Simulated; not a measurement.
### Ca2EuS3 (Eu on 33 % of the Ca sites, one arrangement): spectral function in the small cell's zone

It takes space group C2/c (No. 15, monoclinic). The conventional cell has a = 7.088 Å, b = 12.277 Å, c = 7.088 Å, α = 90.00°, β = 109.47°, γ = 90.00°. Ca has 6 S at 2.84 to 2.90 Å nearest. Nearest to Ca lie 6 S at 2.84 to 2.89 Å. Nearest to Eu lie 6 S at 2.90 to 2.95 Å. Nearest to S lie 4 Ca at 2.89 Å and 2 Eu at 2.90 Å. Nearest to S lie 4 Ca at 2.84 to 2.90 Å and 2 Eu at 2.94 to 2.95 Å. It derives from CaS. Farther neighbours and most contacts between anions are not listed.

```xyz
12
Lattice="2.8938 -2.8938 -5.7876 2.8938 5.7876 2.8938 2.8938 -2.8938 5.7876" Properties=species:S:1:pos:R:3 pbc="T T T"
Ca    2.8910   -0.0028   -2.8938
Ca    2.8866   -2.9010    0.0000
Ca    5.7904    0.0028    0.0000
Ca    0.0072    0.0072    0.0000
Eu    2.8853    2.8853    0.0000
Eu    2.9024    0.0085    2.8938
S     2.8938   -2.8938   -2.8938
S     5.8461    0.0014    2.8357
S     5.7292   -2.8952    0.0581
S     2.8952    2.9522    2.9520
S     2.8924   -0.0584   -0.0581
S     2.8938   -2.8938    2.8938
```

| Item | Value |
| --- | --- |
| method | DFT, PBE+U, plane-wave PAW, default files, scalar-relativistic |
| program | unnamed code |
| settings of one run | cutoff 420 eV, 4×4×4 k-mesh, Fermi-Dirac occupations, smearing width 0.02 eV, collinear spin, photon energies (21.2, 100, 1486.7, 5950, 9251.7) eV, gaussian fwhm 0.35 eV, lorentzian fwhm at zero 0.2 eV, sample temperature 20 K, light linear, analyser angle 54.7 deg from the beam (unpolarised) or the polarisation (linear), emission gaussian fwhm 0.8 eV, DOS method Gaussian, spectral half width 0.15 eV, supercell matrix ([-2, 0, 1], [1, 0, 1], [0, 2, -1]), paw, starting moments 0 0 0 0 7 7 0 0 0 0 0 0 μB |
| cost | 3 runs, 59 s in all on 8 threads of AMD EPYC 9B45 (Zen 5), shared host (the runs of this entry) |
| notes | The structure was built from a prototype and need not be the compound’s stable phase. The run is spin-polarised, with a total moment of 14.00 μB a cell (absolute 14.31). The program’s warnings: gradients without spin orbit, moment headroom below auto and open shell order search. At 1486.7 eV the valence spectrum has its highest listed peaks within 13 eV at 0.6 eV (Eu 4f) and 11.2 eV (S 3s), and the deeper Ca 3p line at 21.0 eV is higher still (without the spin–orbit splitting that a measurement shows). Band theory can’t give the multiplets or the screened and unscreened peaks that open f shells show in photoemission, so the f part is a rough guide. Spin–orbit coupling is left out, which matters for the heavy atoms here. Semilocal Kohn–Sham gaps are too small. |
| least gap of the main run, on its meshes and path | 1.45 eV |
| valence top among the solved points | 0.00 eV, weight 0.60 at (0.00, 0.00, 0.00) of the small cell's zone |
| conduction bottom among the solved points | 1.45 eV, weight 0.97 at (0.50, 0.00, 0.50) of the small cell's zone |
| weight of the stored levels near the edges (6 eV each way at most) held by levels of under half a state | 36 %, in 19.5 levels a point |
| strongest listed peak within 13 eV of the zero, at 1486.7 eV | 0.6 eV binding, mostly Eu 4f |
| strongest listed peak within 13 eV of the zero, at 21.2 eV | 1.8 eV binding, mostly S 3p |
| Eu 4f centre of the filled part | -0.69 eV (7.0 states an atom) |

In Ca2EuS3 (Eu on 33 % of the Ca sites, one arrangement), 42 % of the unfolded weight of the stored levels near the edges (6 eV each way at most) lies in levels of weight 0.8 or more, which follow one band of the small cell, and 36 % in levels under 0.5 (counting the strongest levels, 40 or so a point); close or degenerate levels can share a band's weight without a visible splitting, and the cell has a gap of 1.45 eV. At 21.2 eV the valence spectrum has its highest listed peaks within 9.65 eV at 1.8 eV (S 3p) and 2.8 eV (S 3p).

[Logs are printed without paths, hosts, clocks, repeated set-up lines and the standing remarks that a program may print on its own settings, such as how far it seeks lower states.]

[Hosts, paths, dates, database ids (printed as entryN), source tags and the programs' standing remarks are cut or masked in the printed files.]

[Maps of the electrostatic potential energy from the program leave out the sawtooth potential of an applied field or a dipole correction, so their vacuum need not be flat; work functions include it.]
